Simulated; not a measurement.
# Residual resistivity of an alloy: Au(111) with 4 layers of random Au-Ru, 2x2

Aim: the residual resistivity of a random alloy, from Au(111) with 4 layers of random Au-Ru, 2x2 and longer regions.

Program: an electronic-structure code. Level of theory: plane-wave DFT, PBE, PAW files; ballistic transport by layer matching (Landauer), zero bias. Results are calculated unless marked as measured.

Most raw output is cut from this account.

## 1. Starting point

The cell holds 40 atoms: 28 Au and 12 Ru. Cell: a = 5.768 Å, b = 5.768 Å, c = 23.605 Å, α = 93.5°, β = 86.5°, γ = 120.0°. It derives from Au. Regions: lead, 24 atoms (24 Au); scattering region, 16 atoms (12 Ru and 4 Au). The structure is stacked along c, and the current runs across the ab planes.

## 2. With 4 alloy layers

In 4 layers a share of 0.75 of the sites is given to Ru at random. The layers about the cell's end stay perfect and serve as the lead. Disorder leaves little or no symmetry, which makes such runs dear. Energies from -0.05 to 0.05 eV in steps of 0.05 eV are too few for the program's thermal sum, so it prints no conductance; for a metal the transmission near the Fermi level serves, at a fraction of the cost.

Input file input.yaml:

```yaml
crystal:
  lattice:
    - [5.7675164607, 0.0, 0.0]
    - [-2.8837582304, 4.9948157718, 0.0]
    - [1.4418791152, -0.8324692953, 23.5457873532]
  atoms:
    - { symbol: Au, position: [0.9916666667, 0.0083333333, 0.05] }
    - { symbol: Au, position: [0.9916666667, 0.5083333333, 0.05] }
    - { symbol: Au, position: [0.4916666667, 0.0083333333, 0.05] }
    - { symbol: Au, position: [0.4916666667, 0.5083333333, 0.05] }
    - { symbol: Au, position: [0.1416666667, 0.3583333333, 0.15] }
    - { symbol: Au, position: [0.1416666667, 0.8583333333, 0.15] }
    - { symbol: Au, position: [0.6416666667, 0.3583333333, 0.15] }
    - { symbol: Au, position: [0.6416666667, 0.8583333333, 0.15] }
[... 28 atom lines left out ...]
    - { symbol: Au, position: [0.8416666667, 0.1583333333, 0.95] }
    - { symbol: Au, position: [0.8416666667, 0.6583333333, 0.95] }
    - { symbol: Au, position: [0.3416666667, 0.1583333333, 0.95] }
    - { symbol: Au, position: [0.3416666667, 0.6583333333, 0.95] }
kpoints:
  mp_grid: { grid: [5, 5, 1] }
hamiltonian:
  xc: pbe
scf:
  occupations: { method: fermi_dirac, width: 0.1 }
output:
  transmission:
    leads: [[0, 4]]
    kmesh: [10, 10]
    e_range: [-0.05, 0.05]
    de: 0.05
  write_potential: true
  write_density: true
  volumetric_format: npy
```

Launch:

```sh
$ dft run input.yaml --threads 4 --pin off --max-ram 15360MiB --backend cpu --events-out ev --progress --plain --runs-dir out
```

The job ended after 7.2 min (4 threads of Arm Neoverse V2, shared host; peak memory 5.8 GiB; 28 min of CPU time).

Numbers from this step:

| Property | Result |
| --- | --- |
| free energy | -438714.9890 eV |
| energy at zero smearing | -438714.3802 eV |
| Fermi energy | 19.84 eV |
| cell area | 28.81 Å² |
| transmission per spin nearest the Fermi level | 1.624 |
| open channels per spin nearest the Fermi level | 3.21 |
| step of the lead's potential | 20 meV |

Per spin. The transmission, zone mean by energy, zero at the Fermi level:

```
energy (eV)  transmission, zone mean
    -0.0500                     1.63
     0.0000                     1.62
     0.0500                     1.55
```

Per spin. The open channels, zone mean, lead stays at 3.21 for energy from -0.05 to 0.05 eV.

Open channels over k1 and k2. At 0.0000 eV from the Fermi level.

Values, 10 rows by 10 columns:
```
3.00 4.00 3.00 3.00 3.00 4.00 3.00 3.00 3.00 3.00
3.00 3.00 4.00 3.00 3.00 4.00 3.00 3.00 3.00 3.00
3.00 3.00 3.00 4.00 3.00 4.00 3.00 3.00 3.00 3.00
3.00 3.00 3.00 3.00 3.00 3.00 3.00 3.00 3.00 3.00
4.00 4.00 4.00 4.00 3.00 3.00 3.00 4.00 4.00 4.00
3.00 3.00 3.00 3.00 3.00 3.00 3.00 3.00 3.00 3.00
3.00 3.00 3.00 3.00 3.00 4.00 3.00 4.00 3.00 3.00
3.00 3.00 3.00 3.00 3.00 4.00 3.00 3.00 4.00 3.00
3.00 3.00 3.00 3.00 3.00 4.00 3.00 3.00 3.00 4.00
4.00 3.00 3.00 3.00 3.00 4.00 3.00 3.00 3.00 3.00
```
Columns: k1 (b1) from -0.5 to 0.4; rows upwards: k2 (b2) from -0.5 to 0.4.

Over the solved energies the transmission per spin lies between 1.55 and 1.63, out of 3.21 channels of the lead on average (up to 3.21).

## 3. With 8 alloy layers

In 8 layers a share of 0.75 of the sites is given to Ru at random. A fresh draw is used; the growth of the resistance with length is what counts.

System of this step: Au(111) with 8 layers of random Au-Ru, 2x2. The cell holds 56 atoms: 32 Au and 24 Ru. Cell: a = 5.768 Å, b = 5.768 Å, c = 33.006 Å, α = 87.5°, β = 92.5°, γ = 120.0°. It derives from Au. Regions: lead, 24 atoms (24 Au); scattering region, 32 atoms (8 Au and 24 Ru). The structure is stacked along c, and the current runs across the ab planes.

Input file input.yaml:

```yaml
crystal:
  lattice:
    - [5.7675164607, 0.0, 0.0]
    - [-2.8837582304, 4.9948157718, 0.0]
    - [-1.4418791152, 0.8324692953, 32.9641022945]
  atoms:
    - { symbol: Au, position: [0.005952381, 0.994047619, 0.0357142857] }
    - { symbol: Au, position: [0.005952381, 0.494047619, 0.0357142857] }
    - { symbol: Au, position: [0.505952381, 0.994047619, 0.0357142857] }
    - { symbol: Au, position: [0.505952381, 0.494047619, 0.0357142857] }
    - { symbol: Au, position: [0.1845238095, 0.3154761905, 0.1071428571] }
    - { symbol: Au, position: [0.1845238095, 0.8154761905, 0.1071428571] }
    - { symbol: Au, position: [0.6845238095, 0.3154761905, 0.1071428571] }
    - { symbol: Au, position: [0.6845238095, 0.8154761905, 0.1071428571] }
[... 44 atom lines left out ...]
    - { symbol: Au, position: [0.3273809524, 0.1726190476, 0.9642857143] }
    - { symbol: Au, position: [0.3273809524, 0.6726190476, 0.9642857143] }
    - { symbol: Au, position: [0.8273809524, 0.1726190476, 0.9642857143] }
    - { symbol: Au, position: [0.8273809524, 0.6726190476, 0.9642857143] }
kpoints:
  mp_grid: { grid: [5, 5, 1] }
hamiltonian:
  xc: pbe
scf:
  occupations: { method: fermi_dirac, width: 0.1 }
output:
  transmission:
    leads: [[0, 4]]
    kmesh: [10, 10]
    e_range: [-0.05, 0.05]
    de: 0.05
  write_potential: true
  write_density: true
  volumetric_format: npy
```

Run time: 13 min. Hardware: 4 threads; peak memory 11 GiB.

This step gave:

- free energy: -561848.0555 eV
- energy at zero smearing: -561847.0376 eV
- Fermi energy: 19.46 eV
- transmission per spin nearest the Fermi level: 1.368
- step of the lead's potential: 14.9 meV

Per spin. The transmission, zone mean by energy, zero at the Fermi level:

```
energy (eV)  transmission, zone mean
    -0.0500                     1.30
     0.0000                     1.37
     0.0500                     1.41
```

Over the solved energies the transmission per spin lies between 1.30 and 1.41, out of 3.21 channels of the lead on average (up to 3.21).

## 4. With 12 alloy layers

In 12 layers a share of 0.75 of the sites is given to Ru at random. A fresh draw is used; the growth of the resistance with length is what counts.

System of this step: Au(111) with 12 layers of random Au-Ru, 2x2. The cell holds 72 atoms: 36 Au and 36 Ru. Cell: a = 5.768 Å, b = 5.768 Å, c = 42.382 Å, α = 90.0°, β = 90.0°, γ = 120.0°. It derives from Au. Regions: lead, 24 atoms (24 Au); scattering region, 48 atoms (36 Ru and 12 Au). The structure is stacked along c, and the current runs across the ab planes.

Input file input.yaml:

```yaml
crystal:
  lattice:
    - [5.7675164607, 0.0, 0.0]
    - [-2.8837582304, 4.9948157718, 0.0]
    - [0.0, 0.0, 42.3824172358]
  atoms:
    - { symbol: Au, position: [0.0, 0.0, 0.0277777778] }
    - { symbol: Au, position: [0.0, 0.5, 0.0277777778] }
    - { symbol: Au, position: [0.5, 0.0, 0.0277777778] }
    - { symbol: Au, position: [0.5, 0.5, 0.0277777778] }
    - { symbol: Au, position: [0.1666666667, 0.3333333333, 0.0833333333] }
    - { symbol: Au, position: [0.1666666667, 0.8333333333, 0.0833333333] }
    - { symbol: Au, position: [0.6666666667, 0.3333333333, 0.0833333333] }
    - { symbol: Au, position: [0.6666666667, 0.8333333333, 0.0833333333] }
[... 60 atom lines left out ...]
    - { symbol: Au, position: [0.3333333333, 0.1666666667, 0.9722222222] }
    - { symbol: Au, position: [0.3333333333, 0.6666666667, 0.9722222222] }
    - { symbol: Au, position: [0.8333333333, 0.1666666667, 0.9722222222] }
    - { symbol: Au, position: [0.8333333333, 0.6666666667, 0.9722222222] }
kpoints:
  mp_grid: { grid: [5, 5, 1] }
hamiltonian:
  xc: pbe
scf:
  occupations: { method: fermi_dirac, width: 0.1 }
output:
  transmission:
    leads: [[0, 4]]
    kmesh: [10, 10]
    e_range: [-0.05, 0.05]
    de: 0.05
  write_potential: true
  write_density: true
  volumetric_format: npy
```

Run time: 21 min. Hardware: 4 threads; peak memory 9.2 GiB; 80 min of CPU time.

Numbers from this step:

```
free energy                                   : -684981.3275 eV
energy at zero smearing                       : -684979.9153 eV
Fermi energy                                  : 19.23 eV
transmission per spin nearest the Fermi level : 1.114
step of the lead's potential                  : 10.4 meV
```

Per spin. The transmission, zone mean by energy, zero at the Fermi level:

```
energy (eV)  transmission, zone mean
    -0.0500                     1.16
     0.0000                     1.11
     0.0500                     1.20
```

Over the solved energies the transmission per spin lies between 1.11 and 1.20, out of 3.21 channels of the lead on average (up to 3.21).

## 5. The fit

This step: plane-wave DFT, PBE, PAW files; ballistic transport by layer matching (Landauer), zero bias; residual resistivity from the slope of the area resistance, atoms on the host's lattice.

Numbers from this step:

| Property | Result |
| --- | --- |
| resistivity | 47.21 µΩ cm |
| intercept | 0.7063 fΩ m² |
| scatter about the fit | 0.01328 fΩ m² |

Resistance, by row:

```
run  length (Å)      T  channels N  RA (fΩ m²)
 n4       9.418  1.604        3.21        1.16
 n8       18.84  1.359        3.21       1.577
n12       28.25  1.159        3.21        2.05
```

Area resistance against length of the alloy:

```
length of the alloy (Å)  area resistance (fΩ m²)
                   9.42                     1.16
                  18.84                     1.58
                  28.25                     2.05
```

The area resistance goes from 1.2 to 2.0 fΩ m² between 9.4 and 28.3 Å, a slope of 47 µΩ cm.

By hand from the end points: (2.050 − 1.160) fΩ m² / (28.25 − 9.42) Å = 47 µΩ cm, since 1 fΩ m² per Å is 1000 µΩ cm.

## 6. What came out

| Property | Result |
| --- | --- |
| resistivity from the slope | 47.2 µΩ cm |
| area resistance over 9.42 Å | 1.16 fΩ m² |
| area resistance over 18.8 Å | 1.58 fΩ m² |
| area resistance over 28.3 Å | 2.05 fΩ m² |

What this shows: The slope gives 47 µΩ cm. The points scatter by 0.013 fΩ m² about the line, with one random draw a length in a 2x2 cell, so the slope is a rough value. Read with a model of isotropic scattering on a spherical Fermi surface and the lead's 0.86×10¹⁵ S/m², this slope means a mean free path near 19 Å (a rough figure, since the alloy's own channel count differs); over these lengths the model's slope is within 3 % of its bulk resistivity. The atoms sit on the host's lattice, so scattering by size misfit is left out. With 75 % of Ru, whose own structure is another, this is a hypothetical phase. Spin-orbit coupling is left out, which matters for Au.

[Logs are printed without paths, hosts, clocks, repeated set-up lines and the standing remarks that a program may print on its own settings, such as how far it seeks lower states.]

[Hosts, paths, dates, database ids (printed as entryN), source tags and the programs' standing remarks are cut or masked in the printed files.]
